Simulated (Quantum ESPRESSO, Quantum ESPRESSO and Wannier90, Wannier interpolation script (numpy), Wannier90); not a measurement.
# 1T MoBrI monolayer: anisotropy of the anomalous Hall effect

The moments of 1T MoBrI monolayer are set along different axes. Does the Hall vector follow them, and does its size change?

Main program and level: Quantum ESPRESSO and Wannier90; PBE, plane waves, spinors with spin–orbit coupling; Wannier interpolation.

Report form: the programs' logs are mostly left out.

**1. The structure**

The cell holds 3 atoms: 1 Mo, 1 Br and 1 I. Its edges and angles: a = 3.890 Å, b = 3.890 Å, c = 16.260 Å, α = 90.0°, β = 90.0°, γ = 120.0°. own sheet built from covalent radii, 13 A of vacuum; start for a relaxation. Vacuum lies along c.

 

**2. Coarse relaxation**

The built sheet is only a guess, so atoms and in-plane cell are relaxed first, cheaply: no spin–orbit coupling and a coarse mesh. The height of the cell is held.

relax.in

```
&control
  calculation = 'vc-relax', prefix = 'w', outdir = './tmp', pseudo_dir = './pseudo', forc_conv_thr = 2e-03, etot_conv_thr = 1e-5, nstep = 45
/
&system
  ibrav = 0, nat = 3, ntyp = 3
  ecutwfc = 72
  occupations = 'smearing', smearing = 'fd', degauss = 0.003675
  nspin = 2
  starting_magnetization(1) = 0.214
/
&electrons
  conv_thr = 1e-09, mixing_beta = 0.4, electron_maxstep = 100
/
&ions
/
&cell
  cell_dofree = '2Dxy', press_conv_thr = 2.0
/
CELL_PARAMETERS angstrom
 3.8896200000 0.0000000000 0.0000000000
 -1.9448100000 3.3685100000 0.0000000000
 0.0000000000 0.0000000000 16.2600000000
ATOMIC_SPECIES
 Mo 1.0 Mo.upf
 Br 1.0 Br.upf
 I 1.0 I.upf
ATOMIC_POSITIONS crystal
 Mo 0.0000000000 0.0000000000 0.5065031600
 Br 0.3333333300 0.6666666700 0.5970418200
 I 0.6666666700 0.3333333300 0.3964550300
K_POINTS automatic
 5 5 1 0 0 0
```

Run with:

```
> OMP_NUM_THREADS=1 mpirun -n 4 pw.x -nk 4 -in relax.in > relax.out
```

It took 4.2 min on 4 MPI ranks of Arm Neoverse N1, shared host.

Over 6 geometries the lattice constant goes from 3.890 to 3.861 Å and the thickness between the outer atoms from 3.26 to 3.16 Å; the total force ends at 0.025 eV/Å.

**3. Relaxation**

A finer mesh and a tighter force limit carry the relaxation on; a new start also renews the basis for the changed cell.

relax.in

```
&control
  calculation = 'vc-relax', prefix = 'w', outdir = './tmp', pseudo_dir = './pseudo', forc_conv_thr = 4e-04, etot_conv_thr = 1e-5, nstep = 45
/
&system
  ibrav = 0, nat = 3, ntyp = 3
  ecutwfc = 72
  occupations = 'smearing', smearing = 'fd', degauss = 0.003675
  nspin = 2
  starting_magnetization(1) = 0.214
/
&electrons
  conv_thr = 1e-09, mixing_beta = 0.4, electron_maxstep = 100
/
&ions
/
&cell
  cell_dofree = '2Dxy', press_conv_thr = 0.5
/
CELL_PARAMETERS angstrom
 3.8605729216 0.0000000000 0.0000000000
 -1.9302864608 3.3433542233 0.0000000000
 0.0000000000 0.0000000000 16.2600000000
ATOMIC_SPECIES
 Mo 1.0 Mo.upf
 Br 1.0 Br.upf
 I 1.0 I.upf
ATOMIC_POSITIONS crystal
 Mo 0.0000000000 0.0000000000 0.5036363492
 Br 0.3333333333 0.6666666667 0.5953419088
 I 0.6666666667 0.3333333333 0.4010217520
K_POINTS automatic
 7 7 1 0 0 0
```

It took 7.3 min on 4 MPI ranks; 29 min of CPU time.

Over 11 geometries the lattice constant goes from 3.861 to 3.872 Å and the thickness between the outer atoms from 3.16 to 3.15 Å; the total force ends at 0.012 eV/Å.

**4. The state with spin–orbit coupling, Quantum ESPRESSO**

Anomalous and spin Hall currents need spin–orbit coupling here, so the states are spinors from the start. The run fixes the density and the energy scale for the windows of the Wannier step. With the coupling on, the direction of the moments lowers the symmetry and decides which components may be finite.

Starting order: parallel moments, majority spin along (0.00, 0.00, 1.00).

scf.in

```
&control
  calculation = 'scf', prefix = 'w', outdir = './tmp', pseudo_dir = './pseudo'
/
&system
  ibrav = 0, nat = 3, ntyp = 3
  ecutwfc = 68
  occupations = 'smearing', smearing = 'fd', degauss = 0.003675
  nbnd = 39
  noncolin = .true., lspinorb = .true.
  starting_magnetization(1) = 0.214, angle1(1) = 0.0000, angle2(1) = 0.0000
/
&electrons
  conv_thr = 1e-09, mixing_beta = 0.4, mixing_mode = 'plain', electron_maxstep = 100
/
CELL_PARAMETERS angstrom
 3.87219146 0.00000000 0.00000000
 -1.93609573 3.35341617 0.00000000
 0.00000000 0.00000000 16.26000000
ATOMIC_SPECIES
 Mo 1.0 Mo.upf
 Br 1.0 Br.upf
 I 1.0 I.upf
ATOMIC_POSITIONS crystal
 Mo 0.00000000 0.00000000 0.50303527
 Br 0.33333333 0.66666667 0.59539228
 I 0.66666667 0.33333333 0.40157246
K_POINTS automatic
 6 6 1 0 0 0
```

Run with:

```
> OMP_NUM_THREADS=1 mpirun -n 4 pw.x -nk 4 -in scf.in > scf.out
```

Run time: 2.4 min. Hardware: 4 MPI ranks; 9.7 min of CPU time.

Numbers from this step:

```yaml
fermi_energy: 1.337 eV
magnetization: 0, 0, 1.99 μB
absolute_magnetization: 2.06 μB
```

The run ends ferromagnetic, in the typed pattern.

**5. States on the Wannier mesh**

This interface needs every point of a uniform mesh, without symmetry, and many empty states for the outer window.

nscf.in

```
&control
  calculation = 'nscf', prefix = 'w', outdir = './tmp', pseudo_dir = './pseudo', verbosity = 'low'
/
&system
  ibrav = 0, nat = 3, ntyp = 3
  ecutwfc = 68
  occupations = 'smearing', smearing = 'fd', degauss = 0.003675
  nbnd = 102
  noncolin = .true., lspinorb = .true.
  starting_magnetization(1) = 0.214, angle1(1) = 0.0000, angle2(1) = 0.0000
  nosym = .true., noinv = .true.
/
&electrons
  conv_thr = 1e-09, mixing_beta = 0.4, mixing_mode = 'plain', electron_maxstep = 100, diago_full_acc = .true.
/
CELL_PARAMETERS angstrom
 3.87219146 0.00000000 0.00000000
 -1.93609573 3.35341617 0.00000000
 0.00000000 0.00000000 16.26000000
ATOMIC_SPECIES
 Mo 1.0 Mo.upf
 Br 1.0 Br.upf
 I 1.0 I.upf
ATOMIC_POSITIONS crystal
 Mo 0.00000000 0.00000000 0.50303527
 Br 0.33333333 0.66666667 0.59539228
 I 0.66666667 0.33333333 0.40157246
K_POINTS crystal
16
 0.0000000000 0.0000000000 0.0000000000 0.06250000
 0.0000000000 0.2500000000 0.0000000000 0.06250000
 0.0000000000 0.5000000000 0.0000000000 0.06250000
 ... (the rest of the uniform mesh)
```

Run with:

```
> OMP_NUM_THREADS=1 mpirun -n 4 pw.x -nk 4 -in nscf.in > nscf.out
```

The job ended after 8.5 min (4 MPI ranks).

**6. The interface to Wannier90**

Overlaps between neighbouring points give spreads and the position operator; the spin matrices serve the spin current.

pw2wan.in

```
&inputpp
  outdir = './tmp', prefix = 'w', seedname = 'w'
  write_mmn = .true., write_amn = .true., write_spn = .true., spn_formatted = .true.
/
```

Run with:

```
> OMP_NUM_THREADS=1 mpirun -n 4 pw2wannier90.x -in pw2wan.in > pw2wannier90.out
```

It took 62 s on 4 MPI ranks; 4.1 min of CPU time.

**7. Wannier90**

The subspace is chosen for smoothness across the zone with the frozen states kept; with no localisation steps the functions are the projections of the trial orbitals on that subspace.

w.win

```
num_wann = 28
num_bands = 94
exclude_bands = 1-8
dis_win_max = 17.79
dis_froz_max = 4.34
dis_num_iter = 100
dis_conv_tol = 1e-7
dis_mix_ratio = 0.8
num_iter = 0
conv_tol = 1e-6
conv_window = 4
num_print_cycles = 50
guiding_centres = true
spinors = true
spn_formatted = true
write_u_matrices = true
begin projections
f=0.000000,0.000000,0.503035:s;d
f=0.333333,0.666667,0.595392:s;p
f=0.666667,0.333333,0.401572:s;p
end projections
begin unit_cell_cart
ang
 3.87219146 0.00000000 0.00000000
 -1.93609573 3.35341617 0.00000000
 0.00000000 0.00000000 16.26000000
end unit_cell_cart
begin atoms_frac
Mo 0.00000000 0.00000000 0.50303527
Br 0.33333333 0.66666667 0.59539228
I 0.66666667 0.33333333 0.40157246
end atoms_frac
mp_grid = 4 4 1
begin kpoints
 0.0000000000 0.0000000000 0.0000000000
 0.0000000000 0.2500000000 0.0000000000
 0.0000000000 0.5000000000 0.0000000000
 ... (the rest of the uniform mesh)
end kpoints
```

Run with:

```
> OMP_NUM_THREADS=1 mpirun -n 4 wannier90.x w > wannier90.out
```

Wannier90's subspace iteration was stopped at its cap, which is common practice; the check of the interpolation is the first test of the model.

Numbers from this step:

| Item | Value |
| --- | --- |
| gauge-invariant spread | 38.70 Å² |
| diagonal spread | 0.3023 Å² |
| off-diagonal spread | 12.69 Å² |
| total spread | 51.70 Å² |

Interpolated by postw90 (geninterp) along a path through the zone, the model misses the run's bands near the Fermi energy by 24 meV r.m.s. (110 meV at most).

**8. Berry-phase sums**

The Berry curvature peaks sharply where spin–orbit coupling splits states near the Fermi energy, so the sum is repeated on finer meshes, and a temperature smooths the occupation step.

A script takes Wannier90's subspace and gauge as they are, with no iterations of its own, and reads the exact spin matrices. Pairs of states closer than 0.02 eV are damped in the spin and orbital sums (the key broadening serves the optics alone). Meshes are rounded to multiples of the Wannier mesh, and the results are averaged over the point group, which imposes its zeros and equalities. The cell holds 16.3 Å along the normal, vacuum included. Logs give S/cm of that cell; tables and results give the sheet's conductance, and components with a current or field along the normal have no meaning. The axis is that of the majority spin, which the programs print as a positive magnetization.

berry.in

```
seed = w
model = wannier90
reduce_mesh = true
fermi_energy = 1.33744
temperature = 100
threads = 4
electrons = 20
moments = -0.000 -0.000 1.555  0.000 -0.000 0.021  0.000 -0.000 0.001
meshes = 48 48 1  104 104 1  156 156 1
outer_window = -15.77 17.79
frozen_window = -15.77 4.34
broadening = 0.05
plane = -0.5 -0.5 -0.0  1 0 0  0 1 0
plane_points = 61
node_window = 0.2
node_mesh = 14
```

Run with:

```
> python berry.py berry.in
```

The job ended after 14 s (4 threads; peak memory 0.14 GiB).

The model follows the run's bands within 1.5 eV of the Fermi energy to 24 meV r.m.s. and 110 meV at worst, inside the 50 and 400 meV that were set as limits.

On the meshes from coarse to fine the Hall conductance at 100 K reads -0.104, -0.103 and -0.103 e²/h. The value is small.

On the meshes from coarse to fine the spin Hall component z:xy at 100 K reads -0.060, -0.059 and -0.059 (hbar/e) e²/h. The value is small.

T = 100 K, mesh [156, 156, 1]. Table of anomalous Hall conductivity, xy by shift of the Fermi energy, zero at the neutral filling:

```csv
shift of the Fermi energy (eV),"anomalous Hall conductivity, xy (e²/h)"
-1.50,-0.708
-1.40,-0.35
-1.35,-0.09
-1.25,0.088
-1.20,0.09
-1.10,0.086
-1.00,0.034
-0.95,0.025
-0.85,0.764
-0.75,1.50
-0.70,1.13
-0.60,0.181
-0.55,-0.032
-0.45,0.01
-0.35,-0.08
-0.30,-0.151
-0.20,0.533
-0.10,0.249
-0.05,0.02
0.00,-0.102
0.05,-0.174
0.10,-0.204
0.20,-0.173
0.30,-0.011
0.35,0.013
0.45,-0.055
0.55,-0.493
0.60,-0.755
0.70,-0.567
0.75,-0.931
0.85,-0.872
0.95,-0.53
1.00,-0.593
1.10,-0.216
1.20,0.342
1.25,1.39
1.35,0.586
1.40,0.765
1.50,0.798
```

T = 100 K, mesh [156, 156, 1]. Spin Hall conductivity, z:xy against shift of the Fermi energy, zero at the neutral filling:

```csv
shift of the Fermi energy (eV),"spin Hall conductivity, z:xy ((hbar/e) e²/h)"
-1.50,0.322
-1.40,0.167
-1.35,0.042
-1.25,-0.046
-1.20,-0.048
-1.10,-0.046
-1.00,-0.02
-0.95,-0.016
-0.85,-0.343
-0.75,-0.906
-0.70,-0.589
-0.60,-0.081
-0.55,0.053
-0.45,0.006
-0.35,-0.024
-0.30,-0.065
-0.20,0.223
-0.10,0.12
-0.05,0.007
0.00,-0.059
0.05,-0.099
0.10,-0.116
0.20,-0.102
0.30,-0.023
0.35,-0.011
0.45,-0.047
0.55,-0.254
0.60,-0.495
0.70,-0.384
0.75,-0.528
0.85,-0.761
0.95,-0.211
1.00,0.272
1.10,0.166
1.20,-0.177
1.25,-0.591
1.35,-0.144
1.40,0.042
1.50,0.206
```

**9. SCF on spinors, Quantum ESPRESSO**

The moments are set along another axis, and the chain is run anew.

Starting order: parallel moments, majority spin along (1.00, 0.00, 0.00).

scf.in, as its differences from that of step 4:

```diff
@@ -9,3 +9,3 @@
   noncolin = .true., lspinorb = .true.
-  starting_magnetization(1) = 0.214, angle1(1) = 0.0000, angle2(1) = 0.0000
+  starting_magnetization(1) = 0.214, angle1(1) = 90.0000, angle2(1) = 0.0000
 /
```

Run with:

```
> OMP_NUM_THREADS=1 mpirun -n 4 pw.x -nk 4 -in scf.in > scf.out
```

Run time: 4.8 min. Hardware: 4 MPI ranks; 19 min of CPU time.

Read from the output:

| Quantity | Value |
| --- | --- |
| Fermi energy | 1.340 eV |
| magnetization | 1.99, 0, 0 μB |
| absolute magnetization | 2.05 μB |

The run ends ferromagnetic, in the typed pattern.

**10. Wannier90**

Wannier90 is run for this member, with no localisation steps.

w.win is that of step 7.

Run with:

```
> OMP_NUM_THREADS=1 mpirun -n 4 wannier90.x w > wannier90.out
```

Wannier90's subspace iteration was stopped at its cap, which is common practice; the check of the interpolation is the first test of the model.

Numbers from this step:

```yaml
gauge_invariant_spread: 38.70 Å²
diagonal_spread: 0.2556 Å²
off_diagonal_spread: 12.81 Å²
total_spread: 51.77 Å²
```

Interpolated by postw90 (geninterp) along a path through the zone, the model misses the run's bands near the Fermi energy by 24 meV r.m.s. (106 meV at most).

**11. Interpolation on dense meshes**

The same sums are made on Wannier90's model.

berry.in

```
seed = w
model = wannier90
reduce_mesh = true
fermi_energy = 1.33974
temperature = 100
threads = 4
electrons = 20
moments = 1.553 -0.000 0.000  0.022 0.000 0.000  0.002 0.000 -0.000
meshes = 48 48 1  104 104 1  156 156 1
outer_window = -15.77 17.79
frozen_window = -15.77 4.34
broadening = 0.05
plane = -0.5 -0.5 -0.0  1 0 0  0 1 0
plane_points = 61
node_window = 0.2
node_mesh = 14
filled_bands = 20
```

Run with:

```
> python berry.py berry.in
```

The job ended after 23 s (4 threads; peak memory 0.15 GiB; 72 s of CPU time).

The model follows the run's bands within 1.5 eV of the Fermi energy to 24 meV r.m.s. and 106 meV at worst, inside the 50 and 400 meV that were set as limits.

The lowest 20 bands of the model come within 5.5 meV of the next, too close against the model's miss for its index to be trusted.

The magnetic point group allows no Hall current in the plane, so the Hall and Nernst sums vanish at every filling.

**12. Side by side**

```csv
run,"Hall conductance, xy (e²/h)","miss along the path near the Fermi energy, r.m.s. (eV)"
"spin along (0.00, 0.00, 1.00)",-0.103,0.0244
"spin along (1.00, 0.00, 0.00)",0,0.0238
```

**13. What came out**

```json
{
  "Hall conductance, xy, spin along (0.00, 0.00, 1.00)": "-0.103 e²/h",
  "Hall conductance, xy, spin along (1.00, 0.00, 0.00)": "0 e²/h"
}
```

What this shows: The sheet's Hall conductance is -0.103 e²/h with the spin along the normal and 0 e²/h with it in the plane, where the symmetry of this direction forbids it at every filling. The free energy is lowest for spin along (1.00, 0.00, 0.00), by 2.3 meV a cell; on these meshes that difference is a rough guide at best. Only the intrinsic part is computed; wherever there are carriers, scattering adds side-jump and skew parts of either sign. The typed magnetic state was kept; it was not shown to be the lowest, and a real sample may order otherwise. Without a Hubbard U, semilocal functionals describe the d shells of such compounds poorly.

[Logs and program files are shortened in this print: banners, set-up blocks, solver, clock and traceback lines can be left out without a mark of their own.]

[Logs are printed without paths, hosts, clocks, repeated set-up lines and the standing remarks that a program may print on its own settings, such as how far it seeks lower states.]

[Hosts, paths, dates, database ids (printed as entryN), source tags and the programs' standing remarks are cut or masked in the printed files.]

[Where a cell is said to come from a database of computed structures, the database is the Materials Project.]

[Lattice constants of own cells that a recipe calls measured were typed without a cited source.]

[This study's Quantum ESPRESSO runs used version 7.5.]
